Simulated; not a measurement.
# The Ti2NCl2 MXene monolayer between two gates

Aim: charge, voltage and capacitance of the Ti2NCl2 MXene monolayer in a field-effect set-up.

Method: plane-wave DFT, PBE-D3(BJ), built-in PAW, in the first sound run; inputs show where later runs differ.

### 1. The structure

The cell holds 5 atoms: 2 Cl, 2 Ti and 1 N. Cell: a = 3.029 Å, b = 3.029 Å, c = 42.751 Å, α = 90.0°, β = 90.0°, γ = 120.0°. Vacuum lies along c.

### 2. Relaxation

The starting cell is a guess, so the in-plane lattice and the atoms are relaxed first, with the slab cut off from its images along the normal.

input.yaml

```yaml
crystal:
  lattice:
    - [3.02874, 0.0, 0.0]
    - [-1.51437, 2.6229657815, 0.0]
    - [0.0, 0.0, 42.7506662338]
  atoms:
    - { symbol: Cl, position: [0.3333333333, 0.6666666667, 0.4315722216] }
    - { symbol: Ti, position: [0.6666666667, 0.3333333333, 0.4720458132], spin: 1.0 }
    - { symbol: "N", position: [0.0, 0.0, 0.5] }
    - { symbol: Ti, position: [0.3333333333, 0.6666666667, 0.5279541868], spin: 1.0 }
    - { symbol: Cl, position: [0.6666666667, 0.3333333333, 0.5684277784] }
  periodic: [true, true, false]
magnetization:
  spin_polarized: true
kpoints:
  mp_grid: { grid: [12, 12, 1] }
hamiltonian:
  xc: pbe
  dispersion: d3bj
scf:
  occupations: { method: fermi_dirac, width: 0.05 }
  convergence: { dr2_threshold: 1.0e-09 }
relax:
  f_tol: 0.004
  max_steps: 90
  cell: {}
output:
  write_potential: true
  write_density: true
  volumetric_format: npy
```

Launch:

```sh
> dft run input.yaml --threads 4 --pin off --max-ram 12288MiB --backend cpu --events-out ev --progress --plain --runs-dir out
```

Numbers of over 12 decimals in the logs are rounded to 6 here.

The program printed:

```text
Warning: relax.cell: scf.convergence.dr2_threshold = 1e-9 eV is looser than the 1.9901002862e-10 eV advised for a relaxation that steers and ends on the stress (1e-10 eV for each atom of the cell: 5, times the square of relax.cell.stress_2d_tol = 0.05 N/m over 15.9 Å (the atoms' height at the walk's start and 5 Å past either face), 3.154e-2 GPa, over a crystal's default 0.05). What an SCF threshold leaves in a stress goes as its square root, and in the free energy as the threshold itself, and one threshold admits the most on a small cell: [figures from the program's tests cut] Set scf.convergence.dr2_threshold to 1.9901002862e-10 eV or tighter. [rest of the remark cut]
Engine: dft, aarch64-unknown-linux-gnu
Pseudopotentials: kind: paw
Pseudopotential: Cl, paw, valence charge 7, recommended cutoff 420 eV (normal), Cl.paw
Pseudopotential: Ti, paw, valence charge 12, recommended cutoff 420 eV (normal), Ti.paw
Pseudopotential: N, paw, valence charge 5, recommended cutoff 420 eV (normal), N.paw
Functional definition: PBE
  parameter kappa = 0.804
  parameter beta = 0.066725
  exchange = pbe_x(kappa = kappa, mu = beta*pi^2/3)
  correlation = pbe_c(beta = beta)
Crystal: 5 atoms, lattice volume = 339.623 Å³
Basis set: ecut = 420 eV, 6539 PW (Γ), exchange–correlation on 48×48×576 points (8 copies of the dense FFT grid, shifted against one another)
Bands: 28, of which v1, the nominal top of the filled ones, is band 22 counted from 1 (21 counted from 0)
Symmetry: 12 space group operations
Space group: P-3m1 (ITA 164), of the structure as read, at distance tolerance 7.0e-5 Å
Magnetic group: BNS 164.85 (UNI 1315), of the structure as read, at distance tolerance 7.0e-5 Å
k-points: 19 of 144
Non-local potential: Cl, projectors of the file, l = 0: 2, l = 1: 2, l = 2: 2
Non-local potential: Ti, projectors of the file, l = 0: 3, l = 1: 2, l = 2: 3, l = 3: 1
Non-local potential: N, projectors of the file, l = 0: 2, l = 1: 2, l = 2: 1
PAW form: soft (Blöchl's): semilocal exchange-correlation on the pseudo side does not see the compensation charge
PAW one-centre angular grid: Cl, 110 points (default); XC on 64 Gauss nodes
PAW one-centre angular grid: Ti, 590 points (default); XC on 64 Gauss nodes
PAW one-centre angular grid: N, 110 points (default); XC on 64 Gauss nodes
Initial density: superposition of atomic densities (neutral atoms: chi_scale 0, normalization atom)
Starting moments: Σ|m| = 2 μB on 2 of 5 sites
Initial wavefunctions: pseudopotential atomic-orbital guess
Functional: x = pbe(κ = 0.804, μ = 0.219515), c = pbe(β = 0.066725)
SCF iter   1: F=—  HF=-7555.189686 eV  |F-HF|=—  |Δ(HF+E_count)|=         —  Δρ=2.93e-2 (↑2.93e-2 ↓2.37e-2)  dr2=1.75e1  dr2_m=2.79e-1  M=0.966 μB ∫|m|=1.098 μB  β_m=0.30  ethr=3.10e-3  ⟨swp⟩=15.5  Hψ=7898  notcnv=0
Mixer restart at iter 1: flushing history
preconditioner: auto → LDOS  [metal: Δε(μ)=0.032 eV  Ē_g=10.052 eV  σ=0.050 eV  W_gap=0.16  n_scr=26 (ndim 8)  ℏωp=10.5 eV  f_vac=0.776  D(μ)=1.99/eV (n_scr^D=14)]
spin=Collinear: LDOS preconditioning applied to the charge; magnetization (m = ρ↑ − ρ↓) channel mixes plain (no charge-response kernel on spin).
SCF iter   2: F=—  HF=-7552.969529 eV  |F-HF|=—  |Δ(HF+E_count)|=    2.22e0  Δρ=2.05e-2 (↑2.05e-2 ↓1.60e-2)  dr2=7.24e0  dr2_m=1.78e-1  M=0.835 μB ∫|m|=0.961 μB  β_m=0.55  ethr=3.10e-3  ⟨swp⟩=3.0  Hψ=2358  notcnv=0  defer=21
SCF iter   3: F=—  HF=-7551.491388 eV  |F-HF|=—  |Δ(HF+E_count)|=    1.48e0  Δρ=5.13e-3 (↑4.38e-3 ↓5.13e-3)  dr2=6.06e-2  dr2_m=5.07e-2  M=0.402 μB ∫|m|=0.543 μB  β_m=0.55  ethr=3.10e-3  ⟨swp⟩=4.2  Hψ=2858  notcnv=0  defer=19
SCF iter   4: F=—  HF=-7551.625454 eV  |F-HF|=—  |Δ(HF+E_count)|=         —  Δρ=4.86e-3 (↑4.86e-3 ↓4.53e-3)  dr2=6.32e-3  dr2_m=6.61e-2  M=0.107 μB ∫|m|=0.192 μB  β_m=0.55  ethr=1.41e-4  ⟨swp⟩=3.9  Hψ=2847  notcnv=0  defer=12
SCF iter   5: F=—  HF=-7551.624061 eV  |F-HF|=—  |Δ(HF+E_count)|=   1.39e-3  Δρ=2.65e-3 (↑2.65e-3 ↓2.20e-3)  dr2=2.70e-3  dr2_m=1.77e-2  M=0.066 μB ∫|m|=0.119 μB  β_m=0.77  ethr=1.47e-5  ⟨swp⟩=3.3  Hψ=2472  notcnv=0  defer=12
SCF iter   6: F=—  HF=-7551.625656 eV  |F-HF|=—  |Δ(HF+E_count)|=   1.60e-3  Δρ=5.43e-4 (↑1.81e-4 ↓5.43e-4)  dr2=1.68e-3  dr2_m=1.87e-4  M=0.009 μB ∫|m|=0.021 μB  β_m=0.71  ethr=6.29e-6  ⟨swp⟩=3.1  Hψ=2618  notcnv=0  defer=12
SCF iter   7: F=—  HF=-7551.625304 eV  |F-HF|=—  |Δ(HF+E_count)|=   3.52e-4  Δρ=1.62e-4 (↑1.17e-4 ↓1.62e-4)  dr2=4.68e-5  dr2_m=5.54e-5  M=0.005 μB ∫|m|=0.011 μB  β_m=0.79  ethr=3.90e-6  ⟨swp⟩=3.4  Hψ=2382  notcnv=0  defer=12
SCF iter   8: F=—  HF=-7551.625363 eV  |F-HF|=—  |Δ(HF+E_count)|=   5.85e-5  Δρ=4.53e-5 (↑4.53e-5 ↓2.29e-5)  dr2=4.24e-6  dr2_m=3.11e-6  M=0.001 μB ∫|m|=0.002 μB  β_m=0.82  ethr=1.09e-7  ⟨swp⟩=3.7  Hψ=2502  notcnv=0  defer=12
SCF iter   9: F=—  HF=-7551.625368 eV  |F-HF|=—  |Δ(HF+E_count)|=   4.63e-6  Δρ=1.47e-5 (↑8.70e-6 ↓1.47e-5)  dr2=1.26e-6  dr2_m=2.06e-7  M=-0.000 μB ∫|m|=0.000 μB  β_m=0.76  ethr=9.87e-9  ⟨swp⟩=3.1  Hψ=2261  notcnv=0  defer=12
SCF iter  10: F=—  HF=-7551.625367 eV  |F-HF|=—  |Δ(HF+E_count)|=   1.78e-7  Δρ=3.84e-6 (↑2.19e-6 ↓3.84e-6)  dr2=1.07e-7  dr2_m=9.67e-9  M=-0.000 μB ∫|m|=0.000 μB  β_m=0.70  ethr=2.94e-9  ⟨swp⟩=3.4  Hψ=2196  notcnv=0  defer=12
SCF iter  11: F=—  HF=-7551.625368 eV  |F-HF|=—  |Δ(HF+E_count)|=   1.21e-7  Δρ=7.89e-7 (↑7.89e-7 ↓6.81e-7)  dr2=2.59e-9  dr2_m=6.05e-10  M=0.000 μB ∫|m|=0.000 μB  β_m=0.79  ethr=2.48e-10  ⟨swp⟩=3.2  Hψ=2227  notcnv=0  defer=12
SCF iter  12: F=—  HF=-7551.625368 eV  |F-HF|=—  |Δ(HF+E_count)|=   1.37e-7  Δρ=2.98e-7 (↑1.49e-7 ↓2.98e-7)  dr2=2.27e-10  dr2_m=8.17e-11  M=-0.000 μB ∫|m|=0.000 μB  β_m=0.83  ethr=6.02e-12  ⟨swp⟩=3.8  Hψ=2645  notcnv=0  defer=12
SCF iter  13: F=-7551.625368 eV  HF=-7551.625368 eV  |F-HF|=1.02e-9  |Δ(HF+E_count)|=   1.20e-8  Δρ=6.66e-8 (↑4.04e-8 ↓6.66e-8)  dr2=1.04e-11  dr2_m=5.35e-12  M=-0.000 μB ∫|m|=0.000 μB  ethr=1.00e-12  ⟨swp⟩=7.7  Hψ=7623  notcnv=0
WARN: the starting moments were not kept: the SCF closed with an absolute magnetisation of 3.3e-6 μB, where they sum to 2 μB in size (2 sites). That is at most 0.1 of that sum. Measured as dr2_m measures the in/out step, that magnetisation stands 1.3e-12 eV from none, at or under the dr2_threshold of 1.0e-9 eV: it is no larger than a step whose dr2_m would equal this threshold. The system may hold no moment; this SCF [...]
SCF 1 converged in 13 iterations: F = -7551.625368 eV  dr2 = 1.04e-11
  greatest PAW one-centre occupation: 0.999 electrons in one spin orbital (limit 2), on the Ti atom at site 3 (counted from 0), in its partial waves of l = 0
[...]
relax step   6: F+E_penalty+E_count = -7552.15697421 eV  Δ(F+E_penalty+E_count) = +4.436e-7 eV  max|allowed force component| = 2.012e-4 eV/Å  Δτ_max = 0.0003 Å  P = -0.001 N/m  Ω = 378.409 Å³  energy of the carried Pulay correction = -6.652e-3 eV  fix = [c, alpha, beta]  reactions: c -0.000 N/m  (5 SCF iters, accepted)
[...]
relax step   7: F+E_penalty+E_count = -7552.16996004 eV  Δ(F+E_penalty+E_count) = -1.299e-2 eV  max|allowed force component| = 4.682e-4 eV/Å  Δτ_max = 0.0000 Å  P = +0.272 N/m  Ω = 378.409 Å³  fix = [c, alpha, beta]  reactions: c +0.000 N/m  stress off target by 2.72e-1 N/m on what of the cell is left free  SCF on the basis re-selected at this cell (its energy is not comparable with the rows above)  (7 SCF iters)
[...]
relax step   8: F+E_penalty+E_count = -7552.17001223 eV  Δ(F+E_penalty+E_count) = -5.219e-5 eV  max|allowed force component| = 1.882e-3 eV/Å  Δτ_max = 0.0017 Å  P = +0.055 N/m  Ω = 379.113 Å³  energy of the carried Pulay correction = -1.156e-4 eV  fix = [c, alpha, beta]  reactions: c +0.000 N/m  (8 SCF iters, accepted)
[...]
relax step   9: F+E_penalty+E_count = -7552.16999148 eV  Δ(F+E_penalty+E_count) = +2.075e-5 eV  max|allowed force component| = 3.700e-5 eV/Å  Δτ_max = 0.0004 Å  P = +0.002 N/m  Ω = 379.279 Å³  energy of the carried Pulay correction = -1.432e-4 eV  fix = [c, alpha, beta]  reactions: c +0.000 N/m  (6 SCF iters, accepted)
iter 1 solved again at ethr=9.42e-8 eV; its pass at ethr=3.10e-3 eV (dr2=4.05e-5 eV) is discarded
SCF iter   1: F=—  HF=-7552.169752 eV  |F-HF|=—  |Δ(HF+E_count)|=         —  Δρ=9.48e-6 (↑9.47e-6 ↓9.48e-6)  dr2=3.60e-8  dr2_m=3.91e-11  M=-0.000 μB ∫|m|=0.000 μB  β_m=0.65  ethr=9.42e-8  ⟨swp⟩=7.2  Hψ=13437  notcnv=0
preconditioner: auto → LDOS  [metal: Δε(μ)=0.026 eV  Ē_g=9.040 eV  σ=0.050 eV  W_gap=0.13  n_scr=22 (ndim 8)  ℏωp=9.9 eV  f_vac=0.791  D(μ)=2.23/eV (n_scr^D=14)]
spin=Collinear: LDOS preconditioning applied to the charge; magnetization (m = ρ↑ − ρ↓) channel mixes plain (no charge-response kernel on spin).
SCF iter   2: F=—  HF=-7552.170043 eV  |F-HF|=—  |Δ(HF+E_count)|=   2.90e-4  Δρ=3.36e-6 (↑3.36e-6 ↓3.34e-6)  dr2=8.73e-9  dr2_m=1.48e-11  M=-0.000 μB ∫|m|=0.000 μB  β_m=0.57  ethr=8.37e-11  ⟨swp⟩=5.1  Hψ=3457  notcnv=0
SCF iter   3: F=—  HF=-7552.170104 eV  |F-HF|=—  |Δ(HF+E_count)|=   6.13e-5  Δρ=1.51e-6 (↑1.50e-6 ↓1.51e-6)  dr2=9.82e-10  dr2_m=6.84e-12  M=-0.000 μB ∫|m|=0.000 μB  β_m=0.65  ethr=2.03e-11  ⟨swp⟩=3.4  Hψ=1994  notcnv=0
SCF iter   4: F=-7552.170135 eV  HF=-7552.170135 eV  |F-HF|=1.18e-7  |Δ(HF+E_count)|=   3.13e-5  Δρ=4.60e-8 (↑4.60e-8 ↓4.12e-8)  dr2=1.60e-11  dr2_m=7.97e-13  M=-0.000 μB ∫|m|=0.000 μB  ethr=2.28e-12  ⟨swp⟩=12.0  Hψ=9040  notcnv=0
the starting moments were not kept: the SCF closed with an absolute magnetisation of 2.5e-6 μB, where they sum to 2 μB in size (2 sites). That is at most 0.1 of that sum. Measured as dr2_m measures the in/out step, that magnetisation stands 1.2e-12 eV from none, at or under the dr2_threshold of 1.0e-9 eV: it is no larger than a step whose dr2_m would equal this threshold.
SCF 10 converged in 4 iterations: F = -7552.170135 eV  dr2 = 1.60e-11
relax step  10: F+E_penalty+E_count = -7552.17013541 eV  Δ(F+E_penalty+E_count) = -1.439e-4 eV  max|allowed force component| = 4.973e-5 eV/Å  Δτ_max = 0.0000 Å  P = +0.001 N/m  Ω = 379.279 Å³  fix = [c, alpha, beta]  reactions: c +0.000 N/m  stress off target by 1.45e-3 N/m on what of the cell is left free  SCF on the basis re-selected at this cell (its energy is not comparable with the rows above)  (4 SCF iters)
basis re-selected at this cell: Δ(F+E_penalty+E_count) = -1.439e-4 eV, ΔP = -0.000 N/m vs the last step (what re-selecting the basis moved, of the pressure what is left beyond the Pulay correction that the steps carried, after the strain that the cell walked since its last selection, with what the two solves' SCF thresholds leave and, on support functions, any second-order correction that the steps lacked; it is no m [...]
WARN: The input density's exchange-correlation potential varies sharply where the density is thin. Do not read a vacuum level from v_tot or v_xc, or from such a field of the output density. On a cell that repeats whose density bears no net charge and no dipole along the vacuum's axis use v_es (v_loc + v_h of the components); under efield.dipole_correction with no amplitude use v_es + v_field, which holds any external [...]
SCF converged after 4 iterations
Magnetization: -0.0000 μB (21.5000 up, 21.5000 down)
Absolute magnetization: 0.0000 μB (∫|ρ↑−ρ↓|, with the PAW one-centre terms)
Spin contamination: 0.0000 ħ² per cell (⟨S²⟩ above its minimum at these occupations)
Per-site moments (μB) at R_I (Å): [(-2.1155308252162442e-8, 1.029912), (-6.864999937321911e-7, 0.869964), (3.069194918888531e-7, 0.869964), (-6.864999937026511e-7, 0.869964), (-2.115530821470354e-8, 1.029912)]
Free energy (F): -7552.170135 eV
Harris-Foulkes:  -7552.170135 eV  (|F-HF|=1.18e-7)
Internal energy: -7552.153076 eV  (E = F + TS)
E sigma→0 (E₀):  -7552.161606 eV
Entropy (-TS):   -0.017060 eV (-3.412 meV/atom)
Fermi energy:    -4.263459 eV
--- Per-component energies (eV) ---
  E_band       = -1019.545050
  E_kinetic    = 1005.398519
  E_local      = -165263.539667  (includes V_loc(G=0)·N_el)
  E_nonlocal   = 117.668421
  E_hartree    = 82022.458091
  E_xc         = -473.174446
  E_vxc        = -569.799264  (∫ρ·V_xc dr)
  E_paw        = -3540.872928  (= ΣΔE_a)
  E_vpaw       = -354.190375  (= ΣTr[D̂ρ^β])
  E_aug_tail   = 0.000469  (compensation charges beyond the density's cutoff)
  E_ewald      = 78581.498796
  E_disp       = -1.590331  (pairwise vdW)
  E_smearing   = -0.017060  (= −TS)
  E_closure    = -0.000000  (closes the sum)
  Σ components = -7552.170135   (vs F -7552.170135, Δ=0.00e0)
--- Forces (eV/Å), atoms counted from 1 ---
  atom   1  Cl     0.00000000     0.00000000     0.00004973
  atom   2  Ti     0.00000000    -0.00000000     0.00000667
  atom   3  N      0.00000000    -0.00000000     0.00000000
  atom   4  Ti     0.00000000     0.00000000    -0.00000667
  atom   5  Cl     0.00000000    -0.00000000    -0.00004973
  max |Σ_I F_I| component: 1.36e-31 eV/Å
--- 2D stress c σ (N/m, compression-positive) ---
        0.001453       0.000000      -0.000000
        0.000000       0.001453      -0.000000
       -0.000000      -0.000000       0.000000
  P = ½ c Tr σ = 0.0015 N/m
--- Band table (eV; the first three rows and the last of 38) ---
  k-point 0 ↑: bands = [... 18 lower, -7.2003, -7.2003, -5.0182, -5.0182, -3.8624, -3.0596, -2.8956, -2.8956, ... 2 higher]
  k-point 1 ↑: bands = [... 18 lower, -7.6389, -7.3424, -5.0997, -4.8808, -3.8605, -3.2051, -2.8787, -2.7512, ... 2 higher]
  k-point 2 ↑: bands = [... 18 lower, -7.9778, -7.6440, -5.4058, -4.5542, -3.8557, -3.2819, -2.8364, -2.7173, ... 2 higher]
  k-point 18 ↓: bands = [... 18 lower, -9.5358, -8.8201, -4.3263, -4.3263, -4.2801, -2.4509, -2.4509, -2.4092, ... 2 higher]
  the weakly bound empty levels are not read free of the cell's end (no_gap_told)
--- Relaxed structure (8 steps of the walk, 8 accepted, 2 SCFs on fresh bases) ---
  F+E_penalty+E_count = -7552.17013541 eV   max|allowed force component| = 4.973e-5 eV/Å   (the final SCF, on the basis selected at the relaxed cell)
  cell:  # Å, volume = 379.2793 Å³
    - [3.200684, 0, 0]
    - [-1.600342, 2.771874, 0]
    - [0, 0, 42.7506662338]
  atoms:
    - { symbol: Cl, position: [0.333333, 0.666667, 0.436951] }
    - { symbol: Ti, position: [0.666667, 0.333333, 0.476225] }
    - { symbol: N, position: [0, 0, 0.5] }
    - { symbol: Ti, position: [0.333333, 0.666667, 0.523775] }
    - { symbol: Cl, position: [0.666667, 0.333333, 0.563049] }
```

Wall time 69 s (4 threads of Arm Neoverse V2, shared host); peak memory 0.96 GiB; 4.4 min of CPU time.

Step by step:

| step | energy less that of the first step (eV) | largest force component (eV/Å) | volume (Å³) |
| --- | --- | --- | --- |
| 1 | 0.0000 | 1.7060 | 339.62 |
| 2 | -0.4991 | 0.3125 | 367.33 |
| 3 | -0.5268 | 0.2731 | 379.31 |
| 4 | -0.5314 | 0.0305 | 378.43 |
| 5 | -0.5316 | 0.0062 | 378.39 |
| 6 | -0.5316 | 0.0002 | 378.41 |
| 7* | -0.5446 | 0.0005 | 378.41 |
| 8 | -0.5446 | 0.0019 | 379.11 |
| 9 | -0.5446 | 0.0000 | 379.28 |
| 10* | -0.5448 | 0.0001 | 379.28 |

Relaxation steps marked * repeat the geometry before them on a plane-wave basis chosen anew for their cell, so energy and pressure can jump there.

Forces are held to the 12 operations that the run works with; a distortion that breaks them can't arise in this run.

| cell as run | before | after | change |
| --- | --- | --- | --- |
| a (Å) | 3.029 | 3.201 | +5.7 % |
| b (Å) | 3.029 | 3.201 | +5.7 % |

The atoms that moved most (Å, along periodic axes as changes of fractional coordinates times the final cell, across vacuum about the mean position):

| atom | dx | dy | dz | length |
| --- | --- | --- | --- | --- |
| Cl1 | 0.000 | 0.000 | 0.230 | 0.230 |
| Cl5 | 0.000 | 0.000 | -0.230 | 0.230 |
| Ti2 | 0.000 | 0.000 | 0.179 | 0.179 |
| Ti4 | 0.000 | 0.000 | -0.179 | 0.179 |

The relaxed structure:

```xyz
5
Lattice="3.2007 0.0000 0.0000 -1.6003 2.7719 0.0000 0.0000 0.0000 42.7507" Properties=species:S:1:pos:R:3
Cl    0.0000    1.8479   18.6799
Ti    1.6003    0.9240   20.3589
N     0.0000    0.0000   21.3753
Ti    0.0000    1.8479   22.3917
Cl    1.6003    0.9240   24.0707
```

This step gave:

```yaml
energy_at_zero_smearing: -7552.1616 eV
```

The lattice constant a goes from 3.029 to 3.201 Å.

(Part 1 of 4 ends here.)

[Logs are printed without paths, hosts, clocks, repeated set-up lines and the standing remarks that a program may print on its own settings, such as how far it seeks lower states.]

[Hosts, paths, dates, database ids (printed as entryN), source tags and the programs' standing remarks are cut or masked in the printed files.]

[Maps of the electrostatic potential energy from the program leave out the sawtooth potential of an applied field or a dipole correction, so their vacuum need not be flat; planar profiles and work functions include it.]
